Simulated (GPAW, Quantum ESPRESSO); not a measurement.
# O K ELNES/XANES of Ga2O3 (C2/m) from DFT, part 5 of 6

Aim: the O K edge of Ga2O3 (C2/m) by two routes, a Lanczos recursion (XSpectra) and a sum over empty bands (GPAW), to see which features are robust.

Quantum ESPRESSO 7.5 and GPAW 26.7.0; core-hole supercells, plane-wave PAW PBE.

So far. Step 12 (Ground state of the crystal (GPAW)): The mesh shows a gap of 2.40 eV, so the hole is first treated in a charged cell, without the excited electron. Step 13 (Spectrum without a core hole, O atom 5 (GPAW)): Main maxima below 24 eV (height): 6.8 eV (1.76) and 10.5 eV (2.19). 

## 15. Spectrum with FCH, O atom 5 (GPAW)

Level of this step: X-ray absorption from dipole matrix elements to empty bands, plane-wave PAW PBE (GPAW).

The holes are 6.5 Å apart. The excited electron is left out and a uniform background balances the charge. After the field has converged, empty bands are computed with the density fixed and the dipole matrix elements are summed.

xas.py reads:

```python
import numpy as np
from ase import Atoms
from ase.parallel import parprint, paropen
from gpaw import GPAW, PW, FermiDirac, Mixer, MixerDif, setup_paths
from gpaw.test import gen
setup_paths.insert(0, '.')
gen('O', name='fch1s', xcname='PBE', corehole=(1, 0, 1), write_xml=True)
from gpaw.mpi import world
world.barrier()

atoms = Atoms('Ga12O18',
    cell=[[1.3859889, -3.0371, -5.63000874],
     [-4.7210111, 1.51855, -5.63000874],
     [6.107, 4.55565, 0]],
    scaled_positions=[[0.88402, 0.43, 0.11268],
     [0.55068667, 0.76333333, 0.44601333],
     [0.21735333, 0.09666667, 0.77934667],
     [0.44931333, 0.23666667, 0.55398667],
     [0.11598, 0.57, 0.88732],
     [0.78264667, 0.90333333, 0.22065333],
     [0.77256667, 0.02203333, 0.84103333],
     [0.43923333, 0.35536667, 0.17436667],
     [0.1059, 0.6887, 0.5077],
     [0.56076667, 0.64463333, 0.82563333],
     [0.22743333, 0.97796667, 0.15896667],
     [0.8941, 0.3113, 0.4923],
     [0.0085, 0.2481, 0.2563],
     [0.67516667, 0.58143333, 0.58963333],
     [0.34183333, 0.91476667, 0.92296667],
     [0.32483333, 0.41856667, 0.41036667],
     [0.9915, 0.7519, 0.7437],
     [0.65816667, 0.08523333, 0.07703333],
     [0.5355, 0.0277, 0.6811],
     [0.20216667, 0.36103333, 0.01443333],
     [0.86883333, 0.69436667, 0.34776667],
     [0.79783333, 0.63896667, 0.98556667],
     [0.4645, 0.9723, 0.3189],
     [0.13116667, 0.30563333, 0.65223333],
     [0.24203333, 0.86776667, 0.53876667],
     [0.9087, 0.2011, 0.8721],
     [0.57536667, 0.53443333, 0.20543333],
     [0.0913, 0.7989, 0.1279],
     [0.75796667, 0.13223333, 0.46123333],
     [0.42463333, 0.46556667, 0.79456667]],
    pbc=True)
atoms.calc = calc = GPAW(legacy_gpaw=True, mode=PW(500, force_complex_dtype=True), xc='PBE', setups={12: 'fch1s'},
    kpts={'size': (3, 3, 3), 'gamma': True}, occupations=FermiDirac(0.02),
    charge=0, mixer=Mixer(0.1, 5, 50), maxiter=150,
    convergence={'density': 0.0001, 'eigenstates': 1e-6}, txt='scf.txt')
energy = atoms.get_potential_energy() + calc.get_reference_energy()
ef = calc.get_fermi_level()
out = dict(energy=energy, fermi=ef, forces=atoms.get_forces().tolist())
parprint(f'all-electron energy {energy:.4f} eV, Fermi level {ef:.4f} eV')
ev = np.array([[calc.get_eigenvalues(k, s) for k in range(len(calc.get_ibz_k_points()))] for s in range(calc.get_number_of_spins())])
out['homo'], out['lumo'], out['counts'] = ev[ev < ef].max(), ev[ev > ef].min(), sorted(set((ev < ef).sum((0, 2)).tolist()))
out['filled'] = (ev[:, 0] < ef).sum(1).tolist()

from ase.units import Ha
from gpaw.xas import dipole_matrix_elements
nb = int(calc.get_number_of_electrons() / 2) + 189
top, nb = nb, nb + 8 + nb // 12
nscf = calc.fixed_density(kpts={'size': (4, 3, 3), 'gamma': True}, nbands=nb,
    convergence={'bands': top, 'eigenstates': 5e-3}, maxiter=60, txt='nscf.txt')
cell = atoms.cell.array
ops = [cell.T @ U.T @ np.linalg.inv(cell.T) for U in nscf.wfs.kd.symmetry.op_scc]
filled = [72]  # bands filled in the ground state, by spin
E = np.arange(-6, 34, 0.1)
fwhm = np.interp(E, [4, 25], [0.9, 3.5])
Y, X, zero, highest = 0, 0, 1e9, 1e9
for spin in range(nscf.get_number_of_spins()):
    wfs = nscf.wfs
    mine = wfs.bd.get_slice()  # this rank's bands
    A = dipole_matrix_elements(wfs.setups[12])
    eps = np.zeros((wfs.kd.nibzkpts, nb))
    d = np.zeros((3, A.shape[1], wfs.kd.nibzkpts, nb), complex)
    for kpt in wfs.kpt_u:
        if kpt.s == spin and 12 in kpt.P_ani:
            eps[kpt.k, mine] = kpt.eps_n * Ha
            d[:, :, kpt.k, mine] = (kpt.weight * wfs.nspins / 2) ** 0.5 * np.inner(A, kpt.P_ani[12])
    world.sum(eps)
    world.sum(d)
    T = np.einsum('amkn,bmkn->abkn', d, d.conj()).real
    T = sum(np.einsum('ai,ijkn,bj->abkn', R, T, R) for R in ops) / len(ops)
    empty = np.ones_like(eps, bool) & (np.arange(nb) >= filled[spin])
    zero, highest = min(zero, eps[empty].min()), min(highest, eps[:, top - 1].min())
    lines = [(eps, T, empty)] if spin == 0 else lines + [(eps, T, empty)]
for eps, T, empty in lines:
    f = np.einsum('aakn->akn', T).reshape(3, -1)
    x = eps.ravel() - zero
    w = np.interp(x, E, fwhm) / 2.35482
    g = np.exp(-0.5 * ((E[:, None] - x) / w) ** 2) / (w * (2 * np.pi) ** 0.5)
    Y = Y + (f * empty.ravel()) @ g.T
    X = X + (f * ~empty.ravel()) @ g.T
out.update(E=E.round(2).tolist(), xas=Y.tolist(), xes=X.tolist(), zero=zero, valid=highest - zero, nk=len(eps), nb=nb)
for i in range(0, len(E), 10):
    parprint(f'{E[i]:7.2f}', *(f'{v:10.3e}' for v in Y[:, i]))
import json
with paropen('out.json', 'w') as f:
    json.dump(out, f)
```

The run is started by

```
$ OMP_NUM_THREADS=1 mpirun -n 4 gpaw python xas.py
```

Numbers of over 12 decimals in the logs are rounded to 6 here.

The program printed:

```text
Input parameters:
  convergence: {density: 0.0001,
                eigenstates: 1e-06}
  kpts: {gamma: True,
         size: (3, 3, 3)}
  maxiter: 150
  mixer: {backend: pulay,
          beta: 0.1,
          method: separate,
          nmaxold: 5,
          weight: 50}
  mode: {ecut: 500.0,
         force_complex_dtype: True,
         name: pw}
  occupations: {fixmagmom: False,
                name: fermi-dirac,
                width: 0.02}
  setups: {12: fch1s}
  xc: PBE

Initialize ...

[... PAW data sets ...]

Reference energy: -670796.600836  # eV

Spin-paired calculation

[... convergence settings ...]
Symmetries present (total): 1
  [... symmetry matrices ...]

27 k-points: 3 x 3 x 3 Monkhorst-Pack grid
14 k-points in the irreducible part of the Brillouin zone
       k-points in crystal coordinates                weights
   0:     0.00000000    0.00000000    0.00000000          1/27
   1:     0.00000000    0.00000000    0.33333333          2/27
   2:     0.00000000    0.33333333   -0.33333333          2/27
   3:     0.00000000    0.33333333    0.00000000          2/27
   4:     0.00000000    0.33333333    0.33333333          2/27
   5:     0.33333333   -0.33333333   -0.33333333          2/27
   6:     0.33333333   -0.33333333    0.00000000          2/27
   7:     0.33333333   -0.33333333    0.33333333          2/27
   8:     0.33333333    0.00000000   -0.33333333          2/27
   9:     0.33333333    0.00000000    0.00000000          2/27
          ...
  13:     0.33333333    0.33333333    0.33333333          2/27

Wave functions: Plane wave expansion
  Cutoff energy: 500.000 eV
  Number of coefficients (min, max): 7932, 7970
  Pulay-stress correction: 0.000000 eV/Ang^3 (de/decut=0.000000)
  Using FFTW library
  Wavefunction extrapolation:
    Improved wavefunction reuse through dual PAW basis

Occupation numbers: Fermi-Dirac:
  width: 0.0200  # eV

Eigensolver
   Davidson(niter=2)

Densities:
  Coarse grid: 35*40*40 grid
  Fine grid: 70*80*80 grid
  Total Charge: 1.000000

Density mixing:
  Method: separate
  Backend: pulay
  Linear mixing parameter: 0.1
  old densities: 5
  Width of damping distribution: 1.1
  Damping of long wavelength oscillations: 50

[... Hamiltonian set-up ...]
Number of atoms: 30
Number of atomic orbitals: 120
Number of bands in calculation: 91
Number of valence electrons: 144
Bands to converge: occupied

... initialized

Initializing position-dependent things.

Density initialized from atomic densities
Creating initial wave functions:
  91 bands from LCAO basis set

                  O          Ga
                         O
                          Ga
             O    Ga    Ga   O
                    O     O     Ga
          O     Ga     O
                  O     OGa    O
         Ga    O     O
            O    Ga    Ga   O
               Ga
                O
            Ga         O

Atomic positions and initial magnetic moments

Positions:
   0 Ga    -0.116656   -1.518550   -7.397944    ( 0.0000,  0.0000,  0.0000)
   1 Ga    -0.116656    1.518550   -7.397944    ( 0.0000,  0.0000,  0.0000)
   2 Ga     4.604355    3.037100   -1.767935    ( 0.0000,  0.0000,  0.0000)
   3 Ga     2.888634    1.518550   -3.862073    ( 0.0000,  0.0000,  0.0000)
   4 Ga     2.888634    4.555650   -3.862073    ( 0.0000,  0.0000,  0.0000)
   5 Ga    -1.832377   -0.000000   -9.492082    ( 0.0000,  0.0000,  0.0000)
   6 Ga     6.102940    1.518550   -4.473605    ( 0.0000,  0.0000,  0.0000)
[...]
27 O     -2.863990    1.518550   -5.011834    ( 0.0000,  0.0000,  0.0000)
  28 O      3.243010   -0.000000   -5.011834    ( 0.0000,  0.0000,  0.0000)
  29 O      3.243010    3.037100   -5.011834    ( 0.0000,  0.0000,  0.0000)

Unit cell:
           periodic     x           y           z      points  spacing
  1. axis:    yes    1.385989   -3.037100   -5.630009    35     0.1695
  2. axis:    yes   -4.721011    1.518550   -5.630009    40     0.1580
  3. axis:    yes    6.107000    4.555650    0.000000    40     0.1756

  Lengths:   6.545375   7.502729   7.619015
  Angles:  112.540955  96.183678  65.272963

Effective grid spacing dv^(1/3) = 0.1775

iter:   1  -225.802313
iter:   2  -212.650582   -1.16  -0.70
iter:   3  -197.157032   -0.45  -0.80
iter:   4  -197.008701   -1.77  -1.20
iter:   5  -196.957898   -1.68  -1.37
iter:   6  -196.942687c  -1.86  -1.93
iter:   7  -196.744100   -2.77  -1.87
iter:   8  -196.719755   -3.25  -2.20
iter:   9  -196.725799c  -4.21  -2.50
iter:  10  -196.715676c  -3.40  -2.45
iter:  11  -196.715564c  -4.80  -3.20
iter:  12  -196.715809c  -4.54  -3.24
iter:  13  -196.715304c  -4.88  -3.12
iter:  14  -196.715300c  -6.65c -3.86
iter:  15  -196.715307c  -6.15c -3.95
iter:  16  -196.715311c  -6.00  -3.92
iter:  17  -196.715307c  -6.02c -4.01c

Converged after 17 iterations.

Dipole moment: (-0.019800, -0.352947, 0.706799) |e|*Ang

Energy contributions relative to reference atoms: (reference = -670796.600836)

Kinetic:       +396.352835
Potential:     -360.590926
External:        +0.000000
XC:            -234.526104
Entropy (-ST):   -0.000000
Local:           +2.048888
SIC:             +0.000000
--------------------------
Free energy:   -196.715307
Extrapolated:  -196.715307

Showing only first 2 kpts
 Kpt  Band  Eigenvalues  Occupancy
  0    70      4.88296    2.00000
  0    71      5.08673    2.00000
  0    72      7.28300    0.00000
  0    73     10.28829    0.00000

  1    70      4.89674    2.00000
  1    71      5.06026    2.00000
  1    72      8.26731    0.00000
[...]
Fermi level: 6.30756

Gap: 2.113 eV
Transition (v -> c):
  (s=0, k=8, n=71, [0.33, 0.00, -0.33]) -> (s=0, k=0, n=72, [0.00, 0.00, 0.00])
Direct/indirect transitions are different
Direct gap: 2.196 eV
Transition at: (s=0, k=0, n=71, [0.00, 0.00, 0.00])

Forces in eV/Ang:
  0 Ga   -3.34347   -0.02136   -0.98227
  1 Ga    0.03157    0.38521   -0.40758
  2 Ga   -0.02015   -0.36302   -0.37345
  3 Ga    0.31275    0.31617    0.22726
  4 Ga   -0.30771   -0.08548    0.36924
  5 Ga   -0.04517   -0.23188    0.76939
  6 Ga   -0.39773   -0.22506    0.36567
[...]
27 O     0.41255    0.52706   -0.40441
 28 O     0.36545   -0.53462   -0.29257
 29 O     0.66410    0.01289    0.42991
Scalar-relativistic atomic PBE calculation for O (Oxygen, Z=8)
Core hole in 1s state (1s occupation: 1.0)
300 radial gridpoints.
|------------------------------------------------|
|------------------------------------------------|
[... the atom generator's iteration count ...]

Energy contributions:
-------------------------
Kinetic:      +54.482386
XC:            -6.221029
Potential:   -102.872811
-------------------------
Total:        -54.611454

state      eigenvalue         ekin         rmax
-----------------------------------------------
1s^1.0 :   -21.894578    30.998381        0.126
2s^2.0 :    -1.608483     4.112072        0.796
2p^4.0 :    -1.062351     3.814965        0.685
-----------------------------------------------
(units: Bohr and Hartree)

Generating PAW setup
Kinetic energy of the core from tauc = 31.023928
Cutoffs:
rc(s)=1.300
rc(p)=1.130
rc(d)=1.170
rc(vbar)=1.300
rc(comp)=1.260
rc(nct)=1.300

Kinetic energy of the core states: 30.998381
Charge: 1.0
Core electrons: 1.0
Valence electrons: 6.0
Pseudo-core charge: 0.000187
Shape function alpha=6.299
Pseudo-electron charge 5.288669
state    eigenvalue         norm
--------------------------------
2s(2) :    -1.608483     1.066038
*s    :    -0.608483
2p(4) :    -1.062351     0.789101
*p    :    -0.062351
*d    :     0.000000
--------------------------------

Diagonalizing with gridspacing h=0.050

state   all-electron     PAW
-------------------------------
2s:      -1.608483    -1.609927
2p:      -1.062351    -1.068630
*d:                   -0.061610
*f:                   -0.013338
-------------------------------
all-electron energy -670993.3161 eV, Fermi level 6.3076 eV
[...]
31.00  4.720e-05  3.875e-05  6.981e-05
  32.00  3.965e-05  4.065e-05  7.238e-05
  33.00  3.282e-05  4.336e-05  7.313e-05
```

The O K spectrum, O atom 5, full core hole (charged cell) (energy from the lowest empty level; intensity scaled to a mean of 1 over the first 20 eV; polarised curves are means over the symmetry-equivalent atoms):

| E (eV) | isotropic | ε ∥ x | ε ∥ y | ε ∥ z |
| --- | --- | --- | --- | --- |
| -2.0 | 0.00 | 0.00 | 0.00 | 0.00 |
| -1.5 | 0.00 | 0.00 | 0.00 | 0.00 |
| -1.0 | 0.00 | 0.00 | 0.00 | 0.00 |
| -0.5 | 0.00 | 0.00 | 0.00 | 0.00 |
| 0.0 | 0.00 | 0.01 | 0.00 | 0.00 |
| 0.5 | 0.03 | 0.05 | 0.02 | 0.01 |
| 1.0 | 0.10 | 0.19 | 0.07 | 0.04 |
| 1.5 | 0.18 | 0.39 | 0.11 | 0.06 |
| 2.0 | 0.40 | 0.80 | 0.29 | 0.10 |
| 2.5 | 0.92 | 1.58 | 0.95 | 0.23 |
| 3.0 | 1.65 | 2.54 | 2.02 | 0.39 |
| 3.5 | 2.39 | 3.15 | 3.57 | 0.45 |
| 4.0 | 2.44 | 3.06 | 3.75 | 0.51 |
| 4.5 | 1.92 | 2.47 | 2.84 | 0.46 |
| 5.0 | 1.71 | 2.05 | 2.59 | 0.49 |
| 5.5 | 1.75 | 1.56 | 2.78 | 0.90 |
| 6.0 | 1.85 | 1.23 | 2.71 | 1.61 |
| 6.5 | 1.72 | 1.24 | 1.96 | 1.96 |
| 7.0 | 1.51 | 1.40 | 1.33 | 1.81 |
| 7.5 | 1.42 | 1.43 | 1.31 | 1.50 |
| 8.0 | 1.33 | 1.36 | 1.39 | 1.24 |
| 8.5 | 1.36 | 1.47 | 1.32 | 1.28 |
| 9.0 | 1.48 | 1.77 | 1.22 | 1.46 |
| 9.5 | 1.55 | 1.97 | 1.15 | 1.52 |
| 10.0 | 1.49 | 1.89 | 1.10 | 1.47 |
| 10.5 | 1.30 | 1.54 | 0.99 | 1.38 |
| 11.0 | 1.01 | 1.06 | 0.78 | 1.19 |
| 11.5 | 0.74 | 0.69 | 0.57 | 0.96 |
| 12.0 | 0.58 | 0.51 | 0.45 | 0.79 |
| 12.5 | 0.53 | 0.47 | 0.42 | 0.71 |
| 13.0 | 0.53 | 0.48 | 0.45 | 0.67 |
| 13.5 | 0.53 | 0.48 | 0.49 | 0.63 |
| 14.0 | 0.53 | 0.48 | 0.52 | 0.58 |
| 14.5 | 0.53 | 0.50 | 0.54 | 0.55 |
| 15.0 | 0.56 | 0.55 | 0.56 | 0.56 |
| 15.5 | 0.59 | 0.60 | 0.58 | 0.60 |
| 16.0 | 0.62 | 0.63 | 0.58 | 0.64 |
| 16.5 | 0.62 | 0.63 | 0.57 | 0.67 |
| 17.0 | 0.61 | 0.61 | 0.56 | 0.67 |
| 17.5 | 0.60 | 0.59 | 0.58 | 0.65 |
| 18.0 | 0.60 | 0.57 | 0.62 | 0.61 |
| 18.5 | 0.60 | 0.56 | 0.69 | 0.56 |
| 19.0 | 0.61 | 0.55 | 0.76 | 0.52 |
| 19.5 | 0.63 | 0.56 | 0.83 | 0.50 |
| 20.0 | 0.65 | 0.59 | 0.88 | 0.48 |
| 20.5 | 0.68 | 0.65 | 0.91 | 0.47 |
| 21.0 | 0.71 | 0.73 | 0.94 | 0.47 |
| 21.5 | 0.76 | 0.83 | 0.96 | 0.48 |
| 22.0 | 0.80 | 0.92 | 0.99 | 0.50 |
| 22.5 | 0.85 | 1.00 | 1.03 | 0.52 |
| 23.0 | 0.88 | 1.03 | 1.07 | 0.54 |
| 23.5 | 0.89 | 1.01 | 1.10 | 0.56 |
| 24.0 | 0.87 | 0.94 | 1.11 | 0.56 |
| 24.5 | 0.82 | 0.84 | 1.08 | 0.55 |
| 25.0 | 0.76 | 0.72 | 1.02 | 0.55 |
| 25.5 | 0.71 | 0.62 | 0.96 | 0.55 |
| 26.0 | 0.67 | 0.56 | 0.89 | 0.56 |
| 26.5 | 0.65 | 0.53 | 0.83 | 0.59 |
| 27.0 | 0.65 | 0.54 | 0.78 | 0.63 |
| 27.5 | 0.67 | 0.58 | 0.74 | 0.68 |
| 28.0 | 0.69 | 0.63 | 0.70 | 0.75 |
| 28.5 | 0.72 | 0.69 | 0.67 | 0.82 |
| 29.0 | 0.76 | 0.74 | 0.64 | 0.89 |
| 29.5 | 0.79 | 0.78 | 0.62 | 0.96 |

Main maxima below 24 eV (height): 3.8 eV (2.55), 6.0 eV (1.85), 9.5 eV (1.55) and 23.4 eV (0.89). 

The hole costs E(hole) − E(ground) = 531.57 eV, and the lowest empty level of the hole cell on the spectrum's mesh lies at 7.28 eV, which puts the zero at 538.86 eV. With the free-atom term of -8.91 eV for this edge, the photon energy is 529.95 eV.

(Part 5 of 6 ends here.)

[Banner, clock and machine lines of the logs are left out without a mark of their own.]

[Logs are printed without paths, hosts, clocks, repeated set-up lines and the standing remarks that a program may print on its own settings, such as how far it seeks lower states.]

[Hosts, paths, dates, database ids (printed as entryN), source tags and the programs' standing remarks are cut or masked in the printed files.]

[Lists of maxima count a maximum above −3 eV only where it reaches 4 % of the highest in the window and stands out from its surroundings by 2 % of it (1.5 % where it reaches 55 %); shoulders and weaker maxima are passed over, and of the rest the first, up to two pre-edge ones and the few strongest are named.]
